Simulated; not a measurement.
# Gaps and decay in GaN/AlN stacks, part 3 of 4

How do the layer thicknesses change the gap of GaN/AlN? The crystals are GaN zinc blende(001) and AlN zinc blende(001), on a common net of side 3.164 Å (-1.7 % and +1.7 % against typed lattice constants near PBE's). Layer spacings come from each crystal relaxed along the normal on that net, and the joins take bond lengths estimated from both crystals. The stacks are then relaxed. The first steps treat the bulk crystals alone. LDA has lattice constants of its own, so the true strain differs.

LDA DFT, plane waves, PAW files (the session's first sound run).

So far, gap on path (eV): step 3 (band edges, strain -0.0166, crystal GaN zinc blende(001)) 1.90; step 5 (band edges, strain 0.0169, crystal AlN zinc blende(001)) 2.91; step 7 (band edges of the superlattice, atomic layers of each crystal 2×2, k-mesh 8×8×6) 2.99.

### Step 8. Minibands and complex bands along the stacking, atomic layers of each crystal 2×2, k-mesh 8×8×6

This step: LDA DFT, plane waves, PAW files; complex bands by layer matching along the plane's normal.

The whole cell is now the period, so open channels are minibands and Im kz is the decay through the stack.

input.yaml reads:

```yaml
crystal:
  lattice:
    - [3.164, 0.0, 0.0]
    - [0.0, 3.164, 0.0]
    - [0.0, 0.0, 4.3095153978]
  atoms:
    - { symbol: Ga, position: [0.0, 0.0, 0.0025583154] }
    - { symbol: "N", position: [0.5, 0.0, 0.2630480991] }
    - { symbol: Al, position: [0.5, 0.5, 0.5026223862] }
    - { symbol: "N", position: [0.0, 0.5, 0.7421077415] }
kpoints:
  mp_grid: { grid: [8, 8, 6] }
scf:
  occupations: { method: fixed }
  max_iter: 120
hamiltonian:
  xc: lda
output:
  eigenvalues: true
  transmission:
    leads: [[0, 0]]
    kpoints: [[0.0, 0.0], [0.5, 0.0]]
    e_range: [-1.5, 4.49]
    de: 0.09
```

On the command line:

```bash
dft run input.yaml --threads 4 --pin off --max-ram 10240MiB --backend cpu --events-out ev --progress --plain --runs-dir out
```

Numbers of over 12 decimals in the logs are rounded to 6 here.

Log:

```text
[...]
Crystal: 4 atoms, lattice volume = 43.142 Å³
Basis set: ecut = 420 eV, 839 PW (Γ)
Bands: 17, of which v1, the nominal top of the filled ones, is band 13 counted from 1 (12 counted from 0)
Symmetry: 4 space group operations
[...]
k-points: 100 of 384 (time reversal used)
[...]
SCF iter   1: F=—  HF=-4971.891213 eV  |F-HF|=—  |Δ(HF+E_count)|=         —  Δρ=1.14e-2  dr2=5.57e-2  ethr=1.77e-3  ⟨swp⟩=4.7  Hψ=7386  notcnv=0  defer=154
[...]
SCF iter   6: F=-4971.874447 eV  HF=-4971.874447 eV  |F-HF|=7.54e-9  |Δ(HF+E_count)|=   7.06e-8  Δρ=1.32e-5  dr2=4.93e-8  ethr=3.85e-10  ⟨swp⟩=4.7  Hψ=6510  notcnv=0
SCF 1 converged in 6 iterations: F = -4971.874447 eV  dr2 = 4.93e-8
[...]
transmission: 6 of 12 steps passed
transmission: 12 of 12 steps passed
SCF converged after 6 iterations
Free energy (F): -4971.874447 eV
[...]
Internal energy: -4971.874447 eV  (E = F + TS)
E sigma→0 (E₀):  -4971.874447 eV
Fermi energy:    8.195006 eV
[...]
--- Band table (eV; the first three rows and the last of 100) ---
  k-point 0: bands = [... 9 lower, 5.6965, 8.0995, 8.1950, 8.1950, 11.1806, 11.6305, 15.3831, 19.4482]
  k-point 1: bands = [... 9 lower, 5.8282, 7.5220, 7.9999, 7.9999, 11.6475, 12.1947, 15.5496, 18.8686]
  k-point 2: bands = [... 9 lower, 6.1901, 6.4825, 7.5173, 7.5177, 12.7093, 13.2417, 15.9421, 17.6852]
  k-point 99: bands = [... 9 lower, 4.1688, 4.9195, 4.9317, 4.9318, 14.5780, 14.5799, 17.1305, 18.9366]
--- Transmission ---
  basis      : 89 plane waves across, 6 finite elements along
  points     : 2, as listed
  energies   : 67 from -1.500000 to 4.440000 eV about the Fermi level, 0.090000 eV apart; the leads are filled to 1.492798 eV, and channels, transmission and decay are at 1.470000 eV
  crystal 0  : Al1N2Ga1, at the sites [0, 0], period 4.3095 Å: whole cells are its period
    offset         : up to 0.0000 Å between an atom of the period and one for which it stands
    channels       : 0.000000e0 a spin
    conductance    : none, the energies end too early or step too widely for 300 K: set another output.transmission.e_range or a lower de, or, where they end at an eighth of basis.ecutwfc, a higher one
    slowest decay  : 0.2528 /Å at (0.0000, 0.0000)
```

The job ended after 1.4 s (4 threads of AMD EPYC 9R45, shared host; peak memory 0.45 GiB).

This step gave:

* decay constant at the filling level, zone centre: 0.2528 Å⁻¹
* decay constant at the filling level, slowest listed point: 0.2528 Å⁻¹

Lower lead, k parallel (0, 0); values up to 1.5 1/Å, a degenerate pair printed once or twice; energies at which all values exceed this have no row. Table of Im kz of the slowest decaying states by energy, zero at the highest filled level on the SCF mesh:

```csv
energy (eV),decay 1 (Å⁻¹),decay 2 (Å⁻¹),decay 3 (Å⁻¹),decay 4 (Å⁻¹)
-1.5000,0.0993,0.100,0.776,-
-1.2300,0.0946,0.0953,0.752,-
-0.9600,0.727,-,-,-
-0.7800,0.711,-,-,-
-0.5100,0.686,-,-,-
-0.2400,0.660,-,-,-
0.0300,0.0968,0.0969,0.101,0.634
0.2100,0.151,0.243,0.243,0.616
0.4800,0.196,0.355,0.355,0.588
0.7500,0.224,0.432,0.432,0.559
1.0200,0.241,0.491,0.491,0.529
1.2900,0.251,0.496,0.538,0.538
1.4700,0.253,0.473,0.565,0.566
1.7400,0.250,0.435,0.601,0.601
2.0100,0.241,0.395,0.631,0.631
2.2800,0.222,0.349,0.657,0.657
2.4600,0.202,0.316,0.673,0.673
2.7300,0.154,0.261,0.693,0.694
3.0000,0.201,0.711,0.712,1.13
3.2700,0.123,0.727,0.727,1.09
3.5400,0.741,0.741,1.05,-
3.7200,0.749,0.749,1.03,-
3.9900,0.759,0.759,0.988,-
4.2600,0.768,0.768,0.946,-
```

Lower lead, k parallel (0, 0). Table of Re kz of states that move upwards by energy, zero at the highest filled level on the SCF mesh:

```csv
energy (eV),channel 1 (Å⁻¹),channel 2 (Å⁻¹),channel 3 (Å⁻¹)
-1.50,-0.436,-,-
-1.23,-0.374,-,-
-0.96,-0.617,-0.616,-0.312
-0.69,-0.491,-0.491,-0.247
-0.33,-0.321,-0.321,-0.145
-0.06,-0.130,-0.130,-
0.03,-,-,-
0.21,-,-,-
0.48,-,-,-
0.75,-,-,-
1.02,-,-,-
1.29,-,-,-
1.65,-,-,-
1.92,-,-,-
2.19,-,-,-
2.46,-,-,-
2.73,-,-,-
3.00,0.0395,-,-
3.27,0.185,-,-
3.63,0.137,0.291,-
3.90,0.218,0.356,-
4.17,0.283,0.415,-
4.44,0.344,0.471,-
```

Lower lead, k parallel (0.5, 0); values up to 1.5 1/Å, a degenerate pair printed once or twice; energies at which all values exceed this have no row. Im kz of the slowest decaying states against energy, zero at the highest filled level on the SCF mesh:

```csv
energy (eV),decay 1 (Å⁻¹),decay 2 (Å⁻¹),decay 3 (Å⁻¹),decay 4 (Å⁻¹)
-1.50,0.733,0.986,1.35,-
-1.23,0.615,0.741,1.32,-
-1.05,0.495,1.30,-,-
-0.78,0.824,1.27,-,-
-0.51,0.180,0.412,0.958,1.25
-0.33,0.0986,0.236,0.536,1.01
-0.06,0.189,0.298,0.638,1.06
0.03,0.210,0.315,0.661,1.07
0.12,0.228,0.331,0.682,1.08
0.39,0.271,0.372,0.729,1.11
0.66,0.304,0.406,0.762,1.12
0.84,0.322,0.425,0.780,1.10
1.11,0.345,0.451,0.800,1.07
1.38,0.362,0.472,0.814,1.04
1.56,0.371,0.484,0.821,1.02
1.83,0.382,0.499,0.830,0.993
2.10,0.389,0.511,0.835,0.962
2.28,0.392,0.518,0.837,0.941
2.55,0.393,0.525,0.838,0.910
2.82,0.391,0.529,0.837,0.879
3.00,0.387,0.530,0.835,0.858
3.27,0.378,0.530,0.827,0.831
3.45,0.370,0.527,0.805,0.828
3.72,0.354,0.522,0.773,0.822
3.99,0.332,0.513,0.740,0.814
4.17,0.314,0.505,0.718,0.808
4.44,0.281,0.490,0.683,0.798
```

At the listed wavevectors the last open channel is at -0.06 eV and the next at +3.00 eV on the grid. At +1.47 eV, the grid energy nearest the filling level (the middle of the gap on the SCF mesh), the slowest state at the listed wavevectors decays with κ = 0.253 Å⁻¹, its amplitude falling by e over 4.0 Å.

### Step 9. Relaxation, stack GaN 4 / AlN 2, atomic layers of each crystal 4×2

This step: LDA DFT, plane waves, PAW files.

System of this step: GaN (4) / AlN (2). The cell holds 6 atoms: 2 Ga, 3 N and 1 Al. Cell: a = 3.164 Å, b = 3.164 Å, c = 6.899 Å, α = 76.7°, β = 76.7°, γ = 90.0°. Regions: 0: GaN, 4 atoms (2 Ga and 2 N); 1: AlN, 2 atoms (1 Al and 1 N). The structure's axis is c.

The stack is relaxed at a fixed cell, since the spacings at the joins were only estimated. The total length stays as laid.

input.yaml reads:

```yaml
crystal:
  lattice:
    - [3.164, 0.0, 0.0]
    - [0.0, 3.164, 0.0]
    - [1.582, 1.582, 6.5265826233]
  atoms:
    - { symbol: Ga, position: [0.0, 0.0, 0.0] }
    - { symbol: "N", position: [0.4150754938, -0.0849245062, 0.1698490124] }
    - { symbol: Ga, position: [0.3301509876, 0.3301509876, 0.3396980247] }
    - { symbol: "N", position: [-0.2547735186, 0.2452264814, 0.5095470371] }
    - { symbol: Al, position: [-0.3366417559, -0.3366417559, 0.6732835118] }
    - { symbol: "N", position: [0.0832291363, -0.4167708637, 0.8335417275] }
kpoints:
  mp_grid: { grid: [8, 8, 4] }
scf:
  occupations: { method: fixed }
  max_iter: 120
hamiltonian:
  xc: lda
output:
  eigenvalues: false
  forces: true
relax:
  f_tol: 0.02
  max_steps: 40
```

Log:

```text
Warning: crystal.symmetry: narrowed to the stabiliser of the k-point mesh — unitary ops 4 → 1; excluded 3 operations that carry a point of the 8×8×4 mesh (shift [0, 0, 0]) off the mesh (the run samples exactly the mesh kpoints.mp_grid names, as under crystal.symmetry.detect: false, and its converged state has the mesh's symmetry, not the crystal's; ε∞, the Born charges and the force constants of a linear response (`dielectric:` by the response, `phonons.method: dfpt`) are averaged over those of the crystal's operations that the state keeps within a tolerance, where `mesh_tensors`, `unaveraged_element` or `gamma_mean_max_change_ev_ang2` stands beside them; [rest of the remark cut]
[...]
Crystal: 6 atoms, lattice volume = 65.337 Å³
Basis set: ecut = 420 eV, 1297 PW (Γ)
Bands: 28, of which v1, the nominal top of the filled ones, is band 22 counted from 1 (21 counted from 0)
Symmetry: 1 space group operations
k-points: 132 of 256 (time reversal used)
[...]
SCF iter   1: F=—  HF=-9053.966273 eV  |F-HF|=—  |Δ(HF+E_count)|=         —  Δρ=1.18e-2  dr2=9.01e-2  ethr=1.77e-3  ⟨swp⟩=4.8  Hψ=13556  notcnv=0  defer=526
[...]
SCF iter   6: F=-9053.939140 eV  HF=-9053.939141 eV  |F-HF|=4.81e-7  |Δ(HF+E_count)|=   8.91e-7  Δρ=3.13e-5  dr2=7.21e-7  ethr=1.29e-8  ⟨swp⟩=2.5  Hψ=11232  notcnv=0
SCF 1 converged in 6 iterations: F = -9053.939140 eV  dr2 = 7.21e-7
[...]
relax step   1: F+E_penalty+E_count = -9053.93914016 eV  Δ(F+E_penalty+E_count) = +0.000e0 eV  max|allowed force component| = 5.589e-1 eV/Å  Δτ_max = 0.0000 Å  (6 SCF iters, dr2 threshold 1.00e-5 eV, accepted)
[...]
SCF iter   4: F=-9053.952616 eV  HF=-9053.952619 eV  |F-HF|=2.33e-6  |Δ(HF+E_count)|=   1.61e-5  Δρ=6.96e-5  dr2=4.16e-6  ethr=4.44e-8  ⟨swp⟩=4.1  Hψ=12125  notcnv=0
SCF 2 converged in 4 iterations: F = -9053.952616 eV  dr2 = 4.16e-6
relax step   2: F+E_penalty+E_count = -9053.95261630 eV  Δ(F+E_penalty+E_count) = -1.348e-2 eV  max|allowed force component| = 2.693e-1 eV/Å  Δτ_max = 0.0154 Å  (4 SCF iters, dr2 threshold 1.95e-5 eV, accepted)
SCF iter   1: F=—  HF=-9053.956796 eV  |F-HF|=—  |Δ(HF+E_count)|=         —  Δρ=1.41e-3  dr2=2.15e-3  ethr=4.49e-5  ⟨swp⟩=3.1  Hψ=8737  notcnv=0  defer=264
[...]
SCF iter   4: F=-9053.956131 eV  HF=-9053.956133 eV  |F-HF|=1.34e-6  |Δ(HF+E_count)|=   1.10e-5  Δρ=5.66e-5  dr2=2.44e-6  ethr=1.03e-8  ⟨swp⟩=3.0  Hψ=14247  notcnv=0
SCF 3 converged in 4 iterations: F = -9053.956131 eV  dr2 = 2.44e-6
relax step   3: F+E_penalty+E_count = -9053.95613136 eV  Δ(F+E_penalty+E_count) = -3.515e-3 eV  max|allowed force component| = 4.776e-3 eV/Å  Δτ_max = 0.0131 Å  (4 SCF iters, dr2 threshold 4.53e-6 eV, accepted)
[...]
SCF iter   4: F=-9053.956132 eV  HF=-9053.956132 eV  |F-HF|=3.49e-9  |Δ(HF+E_count)|=   6.42e-8  Δρ=3.25e-6  dr2=5.94e-9  ethr=2.27e-10  ⟨swp⟩=4.0  Hψ=12603  notcnv=0
SCF 4 converged in 4 iterations: F = -9053.956132 eV  dr2 = 5.94e-9
relax step   4: F+E_penalty+E_count = -9053.95613193 eV  Δ(F+E_penalty+E_count) = -5.759e-7 eV  max|allowed force component| = 4.454e-3 eV/Å  Δτ_max = 0.0000 Å  (4 SCF iters, accepted)
SCF converged after 4 iterations
Free energy (F): -9053.956132 eV
[...]
Internal energy: -9053.956132 eV  (E = F + TS)
E sigma→0 (E₀):  -9053.956132 eV
Fermi energy:    8.735071 eV
[...]
--- Forces (eV/Å), atoms counted from 1 ---
  atom   1  Ga    -0.00001061     0.00001149    -0.00157313
  atom   2  N      0.00001086    -0.00000939     0.00101418
  atom   3  Ga    -0.00000952     0.00001023     0.00392262
  atom   4  N      0.00000946    -0.00000524    -0.00167583
  atom   5  Al    -0.00000674     0.00000610    -0.00444458
  atom   6  N      0.00000603    -0.00001058     0.00281061
  max |Σ_I F_I| component: 5.39e-5 eV/Å
--- Relaxed structure (4 steps of the walk, 4 accepted, 0 SCFs on fresh bases) ---
  F+E_penalty+E_count = -9053.95613193 eV   max|allowed force component| = 4.454e-3 eV/Å
  atoms:
    - { symbol: Ga, position: [-0.000340971, -0.000339687, 0.000680302] }
    - { symbol: N, position: [0.414516, -0.085484, 0.170968] }
    - { symbol: Ga, position: [0.329362, 0.329363, 0.341276] }
    - { symbol: N, position: [-0.256401, 0.243598, 0.512803] }
    - { symbol: Al, position: [-0.335508, -0.335508, 0.671016] }
    - { symbol: N, position: [0.085412, -0.414589, 0.829177] }
[...]
```

It took 4.7 s on 4 threads; peak memory 0.55 GiB.

Step by step:

```csv
step,energy less that of the first step (eV),largest force component (eV/Å)
1,0.0000,0.5589
2,-0.0135,0.2693
3,-0.0170,0.0048
4,-0.0170,0.0045
```

The atoms that moved most (Å):

```csv
atom,dx,dy,dz,length
N6,0.000,0.000,-0.028,0.028
N4,0.000,0.000,0.021,0.021
Al5,0.000,0.000,-0.015,0.015
Ga3,0.000,0.000,0.010,0.010
N2,0.000,0.000,0.007,0.007
```

Final coordinates:

```xyz
6
Lattice="3.1640 0.0000 0.0000 0.0000 3.1640 0.0000 1.5820 1.5820 6.5266" Properties=species:S:1:pos:R:3 pbc="T T T"
Ga    0.0000    0.0000    0.0044
N     1.5820    0.0000    1.1158
Ga    1.5820    1.5820    2.2274
N     0.0000    1.5820    3.3468
Al    0.0000    0.0000    4.3794
N     1.5820    0.0000    5.4117
```

This step gave:

| Property | Result |
| --- | --- |
| free energy | -9053.9561 eV |
| Fermi energy | 8.735 eV |

The largest force component on a free atom ends at 0.0045 eV/Å.

### Step 10. Band edges of the superlattice, atomic layers of each crystal 4×2, k-mesh 8×8×4

Another period, with its own band edges.

input.yaml reads:

```yaml
crystal:
  lattice:
    - [3.164, 0.0, 0.0]
    - [0.0, 3.164, 0.0]
    - [1.582, 1.582, 6.5265826233]
  atoms:
    - { symbol: Ga, position: [-0.0003409707, -0.0003396868, 0.0006803022] }
    - { symbol: "N", position: [0.4145159289, -0.0854842911, 0.1709683131] }
    - { symbol: Ga, position: [0.3293617221, 0.3293630323, 0.3412755274] }
    - { symbol: "N", position: [-0.2564009125, 0.2435980582, 0.5128025794] }
    - { symbol: Al, position: [-0.3355078419, -0.3355081186, 0.6710160447] }
    - { symbol: "N", position: [0.0854124173, -0.4145886507, 0.8291765467] }
kpoints:
  mp_grid: { grid: [8, 8, 4] }
  band_path: { path: [VBM, CBM], npoints: 24 }
scf:
  occupations: { method: fixed }
  max_iter: 120
hamiltonian:
  xc: lda
output:
  eigenvalues: true
  write_potential: true
  write_density: true
  volumetric_format: npy
```

Log:

```text
Warning: the atoms were moved onto the symmetric positions of the space group found under crystal.symmetry.tolerance 1.0e-5 (fractional; no operation is sought that the atoms, as they stand in a round, miss by more than twice it, and no atom is moved by as much as it), and the run uses the moved positions. Before a round's move an operation carried an atom to 6.00e-6 Å from where it should land, the largest such dist [...]
[...]
Crystal: 6 atoms, lattice volume = 65.337 Å³
Basis set: ecut = 420 eV, 1297 PW (Γ)
Bands: 28, of which v1, the nominal top of the filled ones, is band 22 counted from 1 (21 counted from 0)
Symmetry: 1 space group operations
k-points: 132 of 256 (time reversal used)
[...]
SCF iter   1: F=—  HF=-9053.983341 eV  |F-HF|=—  |Δ(HF+E_count)|=         —  Δρ=1.18e-2  dr2=9.06e-2  ethr=1.77e-3  ⟨swp⟩=4.8  Hψ=13561  notcnv=0  defer=526
[...]
SCF iter   6: F=-9053.956132 eV  HF=-9053.956132 eV  |F-HF|=2.57e-8  |Δ(HF+E_count)|=   1.15e-6  Δρ=1.23e-5  dr2=8.51e-8  ethr=2.27e-10  ⟨swp⟩=7.2  Hψ=15301  notcnv=0
SCF 1 converged in 6 iterations: F = -9053.956132 eV  dr2 = 8.51e-8
[...]
SCF converged after 6 iterations
Free energy (F): -9053.956132 eV
[...]
Internal energy: -9053.956132 eV  (E = F + TS)
E sigma→0 (E₀):  -9053.956132 eV
Fermi energy:    8.735154 eV
[...]
--- Band table (eV; the first three rows and the last of 132) ---
  k-point 0: bands = [... 18 lower, 6.8036, 8.7331, 8.7350, 8.7352, 11.3445, 13.2127, 13.2486, 15.9369, ... 2 higher]
  k-point 1: bands = [... 18 lower, 7.2609, 8.0635, 8.5359, 8.5359, 11.9910, 12.4769, 13.9123, 15.7255, ... 2 higher]
  k-point 2: bands = [... 18 lower, 7.7301, 7.7305, 8.1838, 8.1840, 11.9535, 13.2564, 13.5054, 15.6289, ... 2 higher]
  k-point 131: bands = [... 18 lower, 5.5809, 5.5917, 6.3404, 6.3582, 12.0469, 14.0426, 14.2509, 15.6808, ... 2 higher]
```

Run time: 9.3 s. Hardware: 4 threads; peak memory 0.51 GiB; 35 s of CPU time.

This step gave:

| Quantity | Value |
| --- | --- |
| gap on the k-mesh | 2.609 eV |
| gap on path | 2.609 eV, by band count; negative where bands overlap |
| edge places on path | 0, 0.01463 1/A along the path |

The electronic bands at the labelled points (eV, zero at the Fermi level (highest filled level under fixed occupations); v1 is the highest filled band, c1 the lowest empty one):

```csv
point,v4,v3,v2,v1,c1,c2,c3,c4
VBM,-1.93,0.00,0.00,0.00,2.61,4.48,4.52,7.20
halfway,-1.93,0.00,0.00,0.00,2.61,4.48,4.51,7.20
CBM,-1.93,0.00,0.00,0.00,2.61,4.48,4.51,7.20
```

The searched edges give 2.61 eV, as on the mesh.

Between step 7 and this run (6 atoms and atomic layers of each crystal 4×2) the value for the gap on path moves from 2.99 eV to 2.61 eV.

(Continued in part 4 of 4.)

[Logs are printed without paths, hosts, clocks, repeated set-up lines and the standing remarks that a program may print on its own settings, such as how far it seeks lower states.]

[Hosts, paths, dates, database ids (printed as entryN), source tags and the programs' standing remarks are cut or masked in the printed files.]
